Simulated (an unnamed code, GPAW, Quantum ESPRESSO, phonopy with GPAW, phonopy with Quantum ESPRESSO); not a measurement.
**Na3TeCl (Pm-3m): zone-centre modes from displaced atoms**

Is this structure of Na3TeCl (Pm-3m) stable at the zone centre, and do the programs agree?

Program: the unnamed code. Level of theory: DFT PBE, scalar-relativistic, plane waves, PAW (first level). Results are calculated unless marked as measured.

The structure was built from a prototype and need not be the compound's stable phase.

### 1. The starting structure

Symmetry: Pm-3m, No. 221, cubic system. The conventional cell has a = 6.137 Å, b = 6.137 Å, c = 6.137 Å, α = 90.00°, β = 90.00°, γ = 90.00°. Nearest to Cl lie 12 Na at 4.34 Å. Te has 6 Na at 3.07 Å nearest. Na has 2 Te at 3.07 Å nearest. Farther neighbours and most contacts between anions are not listed.

### 2. A probe with smearing

A cheap run with smearing and empty bands tells whether the crystal has a gap, which sets the smearing width and the k meshes later on.

File input.yaml:

```yaml
crystal:
  lattice:
    - [6.137, 0.0, 0.0]
    - [0.0, 6.137, 0.0]
    - [0.0, 0.0, 6.137]
  atoms:
    - { symbol: Cl, position: [0.0, 0.0, 0.0] }
    - { symbol: Te, position: [0.5, 0.5, 0.5] }
    - { symbol: Na, position: [0.5, 0.5, 0.0] }
    - { symbol: Na, position: [0.5, 0.0, 0.5] }
    - { symbol: Na, position: [0.0, 0.5, 0.5] }
kpoints:
  mp_grid: { grid: [4, 4, 4] }
hamiltonian:
  xc: pbe
scf:
  occupations: { method: gaussian, width: 0.1 }
output:
  forces: true
  stress: true
  eigenvalues: true
```

Started as:

```
> dft run input.yaml --threads 2 --pin off --max-ram 5120MiB --backend cpu --events-out ev --progress --plain --runs-dir out
```

Numbers of over 12 decimals in the logs are rounded to 6 here.

The program printed:

```text
Engine: dft, aarch64-unknown-linux-gnu
Pseudopotentials: kind: paw
Pseudopotential: Cl, paw, valence charge 7, recommended cutoff 420 eV (normal), Cl.paw
Pseudopotential: Te, paw, valence charge 16, recommended cutoff 420 eV (normal), Te.paw
Pseudopotential: Na, paw, valence charge 9, recommended cutoff 420 eV (normal), Na.paw
Functional definition: PBE
  parameter kappa = 0.804
  parameter beta = 0.066725
  exchange = pbe_x(kappa = kappa, mu = beta*pi^2/3)
  correlation = pbe_c(beta = beta)
Crystal: 5 atoms, lattice volume = 231.136 Å³
Basis set: ecut = 420 eV, 4553 PW (Γ), exchange–correlation on 90×90×90 points (8 copies of the dense FFT grid, shifted against one another)
Bands: 30, of which v1, the nominal top of the filled ones, is band 25 counted from 1 (24 counted from 0)
Symmetry: 48 space group operations
Space group: Pm-3m (ITA 221), of the structure as read, at distance tolerance 6.1e-5 Å
k-points: 10 of 64
[...]
Σ components = -12523.446841   (vs F -12523.446841, Δ=0.00e0)
--- Forces (eV/Å), atoms counted from 1 ---
  atom   1  Cl    -0.00000000     0.00000000     0.00000000
  atom   2  Te     0.00000000     0.00000000     0.00000000
  atom   3  Na     0.00000000    -0.00000000     0.00000000
  atom   4  Na     0.00000000    -0.00000000    -0.00000000
  atom   5  Na     0.00000000    -0.00000000     0.00000000
  max |Σ_I F_I| component: 1.38e-28 eV/Å
--- Stress (GPa, compression-positive) ---
       -1.474625       0.000000       0.000000
       -0.000000      -1.474625       0.000000
        0.000000       0.000000      -1.474625
  P = ⅓ Tr σ = -1.4746 GPa (-14.746 kbar)
--- Band table (eV; the first three rows and the last of 10) ---
  k-point 0: bands = [... 21 lower, -0.9660, -0.5368, -0.5368, -0.5368, 1.8021, 3.8328, 3.8328, 6.5127]
  k-point 1: bands = [... 21 lower, -0.9030, -0.7799, -0.5924, -0.5924, 2.3210, 4.0350, 4.1155, 5.7487]
  k-point 2: bands = [... 21 lower, -0.7862, -0.7862, -0.7019, -0.7019, 2.9868, 3.9502, 4.3677, 5.4031]
  k-point 9: bands = [... 21 lower, -1.1013, -0.8806, -0.8806, -0.8806, 4.1674, 4.1674, 4.1674, 5.5077]
[key lines of the parts left out:]
SCF converged after 7 iterations
Free energy (F): -12523.446841 eV
Fermi energy:    0.635006 eV
```

The job ended after 2 s (2 threads of Arm Neoverse V2, shared host; peak memory 0.45 GiB; 3.8 s of CPU time).

Numbers from this step:

```
pressure          : -1.475 GPa
gap on the k-mesh : 2.339 eV
volume per atom   : 46.23 Å³
```

A gap of 2.3 eV opens on this mesh, so the crystal is taken as an insulator; the start stands at -1.5 GPa.

### 3. Relaxation

Harmonic phonons need atoms free of forces, and the cell at zero pressure is wanted, so the reference level first brings cell and atoms to rest.

input.yaml: that of step 2 with these lines changed.

```diff
@@ -16,3 +16,3 @@
 scf:
-  occupations: { method: gaussian, width: 0.1 }
+  occupations: { method: gaussian, width: 0.02 }
 output:
@@ -21 +21,6 @@
   eigenvalues: true
+relax:
+  adjacent_minimum: "off"
+  f_tol: 0.005
+  max_steps: 80
+  cell: { stress_tol: 0.05 }
```

The program printed:

```text
[...]
Crystal: 5 atoms, lattice volume = 231.136 Å³
Basis set: ecut = 420 eV, 4553 PW (Γ), exchange–correlation on 90×90×90 points (8 copies of the dense FFT grid, shifted against one another)
Bands: 30, of which v1, the nominal top of the filled ones, is band 25 counted from 1 (24 counted from 0)
Symmetry: 48 space group operations
[...]
k-points: 10 of 64
[...]
SCF iter   1: F=—  HF=-12523.454453 eV  |F-HF|=—  |Δ(HF+E_count)|=         —  Δρ=1.54e-3  dr2=1.83e-2  ethr=1.77e-3  ⟨swp⟩=8.1  Hψ=1341  notcnv=0
[...]
SCF iter   7: F=-12523.446841 eV  HF=-12523.446841 eV  |F-HF|=9.38e-8  |Δ(HF+E_count)|=   1.37e-6  Δρ=3.87e-6  dr2=3.07e-8  ethr=2.00e-10  ⟨swp⟩=10.4  Hψ=1400  notcnv=0
SCF 1 converged in 7 iterations: F = -12523.446841 eV  dr2 = 3.07e-8
[...]
relax step   1: F+E_penalty+E_count = -12523.44684124 eV  Δ(F+E_penalty+E_count) = +0.000e0 eV  max|allowed force component| = 3.998e-29 eV/Å  Δτ_max = 0.0000 Å  P = -1.475 GPa  Ω = 231.136 Å³  (7 SCF iters, dr2 threshold 1.00e-7 eV, accepted)
[...]
relax step   2: F+E_penalty+E_count = -12523.52583036 eV  Δ(F+E_penalty+E_count) = -7.899e-2 eV  max|allowed force component| = 1.276e-29 eV/Å  Δτ_max = 0.0000 Å  P = -1.201 GPa  Ω = 221.754 Å³  energy of the carried Pulay correction = +3.074e-4 eV  (6 SCF iters, dr2 threshold 5.00e-7 eV, accepted)
[...]
relax step   4: F+E_penalty+E_count = -12523.63241777 eV  Δ(F+E_penalty+E_count) = -6.687e-3 eV  max|allowed force component| = 6.783e-29 eV/Å  Δτ_max = 0.0000 Å  P = -0.081 GPa  Ω = 197.565 Å³  energy of the carried Pulay correction = +1.162e-3 eV  (6 SCF iters, dr2 threshold 4.21e-7 eV, accepted)
[...]
relax step   6: F+E_penalty+E_count = -12523.63116989 eV  Δ(F+E_penalty+E_count) = +1.610e-3 eV  max|allowed force component| = 2.545e-29 eV/Å  Δτ_max = 0.0000 Å  P = -0.001 GPa  Ω = 196.363 Å³  stress off target by 1.33e-3 GPa  SCF on the basis re-selected at this cell (its energy is not comparable with the rows above)  (6 SCF iters)
basis re-selected at this cell: Δ(F+E_penalty+E_count) = +1.610e-3 eV, ΔP = +0.002 GPa vs the last step (what re-selecting the basis moved, of the pressure what is left beyond the Pulay correction that the steps carried, after the strain that the cell walked since its last selection, with what the two solves' SCF thresholds leave and, on support functions, any second-order correction that the steps lacked; it is no measure of the basis error at this ecutwfc). The dense FFT grid was sized anew with the basis: this SCF ran on 40×40×40 points, the steps before it on 45×45×45, so part of this shift can come from that change (see relax.cell in the input reference). [rest of the remark cut]
SCF converged after 6 iterations
Free energy (F): -12523.631170 eV
[...]
Internal energy: -12523.631170 eV  (E = F + TS)
E sigma→0 (E₀):  -12523.631170 eV
Fermi energy:    1.459565 eV
[...]
--- Stress (GPa, compression-positive) ---
       -0.001326       0.000000      -0.000000
        0.000000      -0.001326       0.000000
       -0.000000       0.000000      -0.001326
  P = ⅓ Tr σ = -0.0013 GPa (-0.013 kbar)
--- Band table (eV; the first three rows and the last of 10) ---
  k-point 0: bands = [... 21 lower, -0.4382, 0.1741, 0.1741, 0.1741, 2.7449, 4.8834, 4.8834, 7.4845, ... 1 higher]
  k-point 1: bands = [... 21 lower, -0.3664, -0.1804, 0.1072, 0.1072, 3.3626, 5.1393, 5.2415, 6.7920, ... 1 higher]
  k-point 2: bands = [... 21 lower, -0.2604, -0.2604, 0.0058, 0.0058, 4.1933, 5.0390, 5.6446, 6.4290, ... 1 higher]
  k-point 9: bands = [... 21 lower, -0.4860, -0.3924, -0.3924, -0.3924, 5.1321, 5.1321, 5.1321, 6.9008, ... 1 higher]
--- Relaxed structure (5 steps of the walk, 5 accepted, 1 SCFs on fresh bases) ---
  F+E_penalty+E_count = -12523.63116989 eV   max|allowed force component| = 2.545e-29 eV/Å   (the final SCF, on the basis selected at the relaxed cell)
  cell:  # Å, volume = 196.3628 Å³
    - [5.812368, 0, 0]
    - [0, 5.812368, 0]
    - [0, 0, 5.812368]
  atoms:
    - { symbol: Cl, position: [0, 0, 0] }
    - { symbol: Te, position: [0.5, 0.5, 0.5] }
    - { symbol: Na, position: [0.5, 0.5, 0] }
    - { symbol: Na, position: [0.5, 0, 0.5] }
    - { symbol: Na, position: [0, 0.5, 0.5] }
```

Wall time 13 s (2 threads); peak memory 0.48 GiB; 24 s of CPU time.

The steps of the relaxation:

| step | energy less that of the first step (eV) | largest force component (eV/Å) | pressure (GPa) | volume (Å³) |
| --- | --- | --- | --- | --- |
| 1 | 0.0000 | 0.0000 | -1.47 | 231.14 |
| 2 | -0.0790 | 0.0000 | -1.20 | 221.75 |
| 3 | -0.1789 | 0.0000 | 0.41 | 190.47 |
| 4 | -0.1856 | 0.0000 | -0.08 | 197.56 |
| 5 | -0.1859 | 0.0000 | 0.00 | 196.36 |
| 6* | -0.1843 | 0.0000 | 0.00 | 196.36 |

Relaxation steps marked * repeat the geometry before them on a plane-wave basis chosen anew for their cell, so energy and pressure can jump there.

The run keeps the 48 symmetry operations that it works with, so distortions that break them were not tested.

| conventional cell, symmetrised | before | after | change |
| --- | --- | --- | --- |
| a (Å) | 6.137 | 5.812 | -5.3 % |
| b (Å) | 6.137 | 5.812 | -5.3 % |
| c (Å) | 6.137 | 5.812 | -5.3 % |
| volume (Å³/atom) | 46.23 | 39.27 | -15.0 % |

Final coordinates:

```
Cl Te Na
1.0
     5.81237    0.00000    0.00000
     0.00000    5.81237    0.00000
     0.00000    0.00000    5.81237
Cl Te Na
1 1 3
Direct
  0.00000 0.00000 0.00000
  0.50000 0.50000 0.50000
  0.50000 0.50000 0.00000
  0.50000 0.00000 0.50000
  0.00000 0.50000 0.50000
```

Numbers from this step:

| Property | Result |
| --- | --- |
| pressure | -0.001326 GPa |
| gap on the k-mesh | 2.571 eV |
| volume per atom | 39.27 Å³ |

### 4. Relaxation

The search is taken up again from its last cell.

input.yaml: that of step 3 with these lines changed.

```diff
@@ -2,5 +2,5 @@
   lattice:
-    - [6.137, 0.0, 0.0]
-    - [0.0, 6.137, 0.0]
-    - [0.0, 0.0, 6.137]
+    - [5.8123678063, 0.0, 0.0]
+    - [0.0, 5.8123678063, 0.0]
+    - [0.0, 0.0, 5.8123678063]
   atoms:
@@ -21,2 +21,6 @@
   eigenvalues: true
+  write_density: true
+  write_potential: true
+  elf: true
+  volumetric_format: npy
 relax:
```

The program printed:

```text
[...]
Crystal: 5 atoms, lattice volume = 196.363 Å³
Basis set: ecut = 420 eV, 3887 PW (Γ), exchange–correlation on 80×80×80 points (8 copies of the dense FFT grid, shifted against one another)
Bands: 30, of which v1, the nominal top of the filled ones, is band 25 counted from 1 (24 counted from 0)
Symmetry: 48 space group operations
[...]
k-points: 10 of 64
[...]
SCF iter   1: F=—  HF=-12523.634718 eV  |F-HF|=—  |Δ(HF+E_count)|=         —  Δρ=8.98e-4  dr2=6.55e-3  ethr=1.77e-3  ⟨swp⟩=8.0  Hψ=1376  notcnv=0
[...]
SCF iter   7: F=-12523.631170 eV  HF=-12523.631170 eV  |F-HF|=1.29e-8  |Δ(HF+E_count)|=   5.66e-7  Δρ=3.91e-6  dr2=2.55e-8  ethr=2.00e-10  ⟨swp⟩=13.9  Hψ=2485  notcnv=0
SCF 1 converged in 7 iterations: F = -12523.631170 eV  dr2 = 2.55e-8
[...]
relax step   1: F+E_penalty+E_count = -12523.63116987 eV  Δ(F+E_penalty+E_count) = +0.000e0 eV  max|allowed force component| = 4.164e-29 eV/Å  Δτ_max = 0.0000 Å  P = -0.001 GPa  Ω = 196.363 Å³  (7 SCF iters, dr2 threshold 1.00e-7 eV, accepted)
[...]
eigensolver tolerance schedule: the retry pair's looser diagonalisation over-reported the residual by 2824.91 of it (diagonalisation noise at 0.29 of the residual, at the tolerance the schedule requests for it); recorded, not acted on — ethr = c·dr2/N_el stays at c = 1.0e-1
[...]
SCF 2 converged in 5 iterations: F = -12523.631170 eV  dr2 = 3.10e-11
[...]
relax step   2: F+E_penalty+E_count = -12523.63116989 eV  Δ(F+E_penalty+E_count) = -1.877e-8 eV  max|allowed force component| = 5.132e-29 eV/Å  Δτ_max = 0.0000 Å  P = -0.001 GPa  Ω = 196.363 Å³  stress off target by 1.33e-3 GPa  SCF on the basis re-selected at this cell (its energy is not comparable with the rows above)  (5 SCF iters)
basis re-selected at this cell: Δ(F+E_penalty+E_count) = -1.877e-8 eV, ΔP = -0.000 GPa vs the last step (what re-selecting the basis moved, of the pressure what is left beyond the Pulay correction that the steps carried, after the strain that the cell walked since its last selection, with what the two solves' SCF thresholds leave and, on support functions, any second-order correction that the steps lacked; it is no m [...]
SCF converged after 5 iterations
Free energy (F): -12523.631170 eV
[...]
Internal energy: -12523.631170 eV  (E = F + TS)
E sigma→0 (E₀):  -12523.631170 eV
Fermi energy:    1.459564 eV
[...]
--- Stress (GPa, compression-positive) ---
       -0.001329       0.000000       0.000000
       -0.000000      -0.001329      -0.000000
        0.000000      -0.000000      -0.001329
  P = ⅓ Tr σ = -0.0013 GPa (-0.013 kbar)
--- Band table (eV; the first three rows and the last of 10) ---
  k-point 0: bands = [... 21 lower, -0.4382, 0.1741, 0.1741, 0.1741, 2.7449, 4.8834, 4.8834, 7.4845, ... 1 higher]
  k-point 1: bands = [... 21 lower, -0.3664, -0.1804, 0.1072, 0.1072, 3.3626, 5.1393, 5.2415, 6.7920, ... 1 higher]
  k-point 2: bands = [... 21 lower, -0.2604, -0.2604, 0.0058, 0.0058, 4.1933, 5.0390, 5.6446, 6.4290, ... 1 higher]
  k-point 9: bands = [... 21 lower, -0.4860, -0.3924, -0.3924, -0.3924, 5.1321, 5.1321, 5.1321, 6.9008, ... 1 higher]
--- Relaxed structure (1 steps of the walk, 1 accepted, 1 SCFs on fresh bases) ---
[...]
cell:  # Å, volume = 196.3628 Å³
    - [5.8123678063, 0.0, 0.0]
    - [0.0, 5.8123678063, 0.0]
    - [0.0, 0.0, 5.8123678063]
  atoms:
    - { symbol: Cl, position: [0.0, 0.0, 0.0] }
    - { symbol: Te, position: [0.5, 0.5, 0.5] }
    - { symbol: Na, position: [0.5, 0.5, 0.0] }
    - { symbol: Na, position: [0.5, 0.0, 0.5] }
    - { symbol: Na, position: [0.0, 0.5, 0.5] }
```

The job ended after 4.4 s (2 threads; peak memory 0.43 GiB).

Little changed from the start: no atom moved by 0.005 Å and no cell edge by 0.1 %.

Numbers from this step:

| Quantity | Value |
| --- | --- |
| pressure | -0.001329 GPa |

### 5. Tight relaxation

Linear response wants forces and stress near zero, so the relaxation is tightened. Mesh or smearing change with it, which can move the cell a little.

input.yaml: that of step 4 with these lines changed.

```diff
@@ -16,3 +16,3 @@
 scf:
-  occupations: { method: gaussian, width: 0.02 }
+  occupations: { method: fixed }
 output:
@@ -27,4 +27,4 @@
   adjacent_minimum: "off"
-  f_tol: 0.005
-  max_steps: 80
-  cell: { stress_tol: 0.05 }
+  f_tol: 0.001
+  max_steps: 60
+  cell: { stress_tol: 0.01 }
```

The program printed:

```text
[...]
Crystal: 5 atoms, lattice volume = 196.363 Å³
Basis set: ecut = 420 eV, 3887 PW (Γ), exchange–correlation on 80×80×80 points (8 copies of the dense FFT grid, shifted against one another)
Bands: 30, of which v1, the nominal top of the filled ones, is band 25 counted from 1 (24 counted from 0)
Symmetry: 48 space group operations
[...]
k-points: 10 of 64
[...]
SCF iter   1: F=—  HF=-12523.634090 eV  |F-HF|=—  |Δ(HF+E_count)|=         —  Δρ=8.91e-4  dr2=6.44e-3  ethr=1.77e-3  ⟨swp⟩=5.5  Hψ=1056  notcnv=0  defer=21
[...]
SCF iter   7: F=-12523.631170 eV  HF=-12523.631170 eV  |F-HF|=1.07e-8  |Δ(HF+E_count)|=   4.60e-7  Δρ=4.12e-6  dr2=2.48e-8  ethr=2.00e-10  ⟨swp⟩=15.8  Hψ=2600  notcnv=0
SCF 1 converged in 7 iterations: F = -12523.631170 eV  dr2 = 2.48e-8
  Residual-converged pass: ⟨swp⟩=1.0  Hψ=340  notcnv=0  max |occ|·‖R‖ = 7.0e-9 eV (tolerance 1.0e-8 eV)  dr2=2.48e-8  dr2_onsite=1.97e-8  max |Δocc| = 0.0e0
[...]
relax step   1: F+E_penalty+E_count = -12523.63116987 eV  Δ(F+E_penalty+E_count) = +0.000e0 eV  max|allowed force component| = 3.343e-29 eV/Å  Δτ_max = 0.0000 Å  P = -0.001 GPa  Ω = 196.363 Å³  (7 SCF iters, dr2 threshold 1.00e-7 eV, accepted)
[...]
SCF 2 converged in 7 iterations: F = -12523.631170 eV  dr2 = 1.04e-12
[...]
relax step   2: F+E_penalty+E_count = -12523.63116989 eV  Δ(F+E_penalty+E_count) = -1.876e-8 eV  max|allowed force component| = 6.213e-29 eV/Å  Δτ_max = 0.0000 Å  P = -0.001 GPa  Ω = 196.363 Å³  stress off target by 1.33e-3 GPa  SCF on the basis re-selected at this cell (its energy is not comparable with the rows above)  (7 SCF iters)
[...]
SCF converged after 7 iterations
Free energy (F): -12523.631170 eV
[...]
Internal energy: -12523.631170 eV  (E = F + TS)
E sigma→0 (E₀):  -12523.631170 eV
Fermi energy:    0.174066 eV
[...]
--- Stress (GPa, compression-positive) ---
       -0.001329      -0.000000       0.000000
       -0.000000      -0.001329       0.000000
        0.000000      -0.000000      -0.001329
  P = ⅓ Tr σ = -0.0013 GPa (-0.013 kbar)
--- Band table (eV; the first three rows and the last of 10) ---
  k-point 0: bands = [... 21 lower, -0.4382, 0.1741, 0.1741, 0.1741, 2.7449, 4.8834, 4.8834, 7.4845, ... 1 higher]
  k-point 1: bands = [... 21 lower, -0.3664, -0.1804, 0.1072, 0.1072, 3.3626, 5.1393, 5.2415, 6.7920, ... 1 higher]
  k-point 2: bands = [... 21 lower, -0.2604, -0.2604, 0.0058, 0.0058, 4.1933, 5.0390, 5.6446, 6.4290, ... 1 higher]
  k-point 9: bands = [... 21 lower, -0.4860, -0.3924, -0.3924, -0.3924, 5.1321, 5.1321, 5.1321, 6.9008, ... 1 higher]
--- Relaxed structure (1 steps of the walk, 1 accepted, 1 SCFs on fresh bases) ---
[...]
cell:  # Å, volume = 196.3628 Å³
    - [5.8123678063, 0.0, 0.0]
    - [0.0, 5.8123678063, 0.0]
    - [0.0, 0.0, 5.8123678063]
  atoms:
    - { symbol: Cl, position: [0.0, 0.0, 0.0] }
    - { symbol: Te, position: [0.5, 0.5, 0.5] }
    - { symbol: Na, position: [0.5, 0.5, 0.0] }
    - { symbol: Na, position: [0.5, 0.0, 0.5] }
    - { symbol: Na, position: [0.0, 0.5, 0.5] }
```

Run time: 5 s. Hardware: 2 threads; peak memory 0.44 GiB.

Little changed from the start: no atom moved by 0.005 Å and no cell edge by 0.1 %.

The pressure is down to 0.001 GPa, small enough for phonons.

(Continued in part 2 of 3.)

[Host names and launcher messages were left out of these logs when they were recorded.]

[Logs are printed without paths, hosts, clocks, repeated set-up lines and the standing remarks that a program may print on its own settings, such as how far it seeks lower states.]

[Hosts, paths, dates, database ids (printed as entryN), source tags and the programs' standing remarks are cut or masked in the printed files.]

[This study's Quantum ESPRESSO runs used version 7.5.]
